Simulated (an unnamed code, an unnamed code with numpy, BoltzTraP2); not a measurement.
# ZnH2 (invented, CdI2 type): Seebeck coefficient, 300 K against p-type doping, fitted and tested on a withheld row

System: ZnH2 (invented, CdI2 type), 1 Zn and 2 H in the cell, space group P-3m1. Cell as run: a = 2.737, b = 2.737, c = 4.310 Å, angles 90.0, 90.0, 120.0°, 3 atoms. From the study “Band extrema and thermoelectric coefficients of ZnH2 (invented, CdI2 type)”.

Method: DFT PBEsol, scalar-relativistic, plane waves, PAW (unnamed code). Settings shared by all rows: cutoff 420 eV. Semilocal functionals usually give gaps that are too small, and light masses that are too light along with them. The structure was built on a prototype and is not known to exist; its stability against other structures was not tested.

Boltzmann transport in rigid bands with a constant relaxation time, without phonon drag. Mean of the diagonal.

The table, with one value held back:

```tsv
p-type doping (cm⁻³)	Seebeck coefficient, 300 K (μV/K)
1.000e17	789.3
1.000e18	590.9
3.000e18	496.5
1.000e19	?
3.000e19	300.8
1.000e20	203.9
3.000e20	126.7
1.000e21	67.2
```

Q: Fit the rows given and predict the Seebeck coefficient, 300 K at p-type doping = 1.000e19 cm⁻³.

**Law.** For a non-degenerate semiconductor the Seebeck coefficient moves by (k/e) ln 10 = 198 μV/K for each decade of carriers, a straight line in log10 n. Only rows with |S| over 200 μV/K (a picked bound, near the onset of degeneracy) and past any maximum of |S| are used. In symbols, S = c0 + c1 log10 n, with Seebeck coefficient, 300 K in μV/K.

**Fit.** Least squares on 5 rows: the means are 18.5908 for log10 n and 476.28 for the value; the sums about the means are Sxx = 5.66383 and Sxy = -1107.32. So c1 = Sxy/Sxx = -195.507 and c0 = 476.28 − c1 × 18.5908 = 4110.91.

```tsv
p-type doping (cm⁻³)	log10 n	computed	fit	computed − fit
1.000e17	17	789.3	787.29	2.01
1.000e18	18	590.9	591.78	-0.88
3.000e18	18.477	496.5	498.53	-2.03
3.000e19	19.477	300.8	303.02	-2.22
1.000e20	20	203.9	200.77	3.13
```

The slope is -196 μV/K a decade, 99 % of the non-degenerate 198.

**Prediction.** At p-type doping = 1.000e19 cm⁻³, log10 n = 19, so the law predicts 396.28 μV/K. The computed value is 393.5 μV/K, 2.78 below the prediction (0.7 % of it). The row lies between fitted rows, so this is an interpolation. The miss is 1.3 times the rms residual of the fit, 2.17.

Measured cost of this study's runs, whether or not they are used above (unnamed code, PBEsol, ZnH2, 3 atoms, cutoff 420 eV), all on 2 threads of Arm Neoverse V1, shared host:

| run | k-mesh | dense mesh | runs | wall time |
| --- | --- | --- | --- | --- |
| SCF | 6×6×4 | – | 1 | 0.63 s |
| cell relaxation | 9×9×4 | – | 1 | 4.7 s |
| cell relaxation | 12×12×6 | – | 3 | 2.7 to 23 s each |
| SCF, dense-mesh levels and bands, from a saved state | 12×12×6 | 18×18×10 | 1 | 3.7 s |
| SCF and states at listed k-points, from a saved state | 12×12×6 | – | 3 | 1.5 to 2.3 s each |

[Launcher and loader lines and one remark on files are left out of these logs.]

[Logs are printed without paths, hosts, clocks, repeated set-up lines and the standing remarks that a program may print on its own settings, such as how far it seeks lower states.]

[Hosts, paths, dates, database ids (printed as entryN), source tags and the programs' standing remarks are cut or masked in the printed files.]
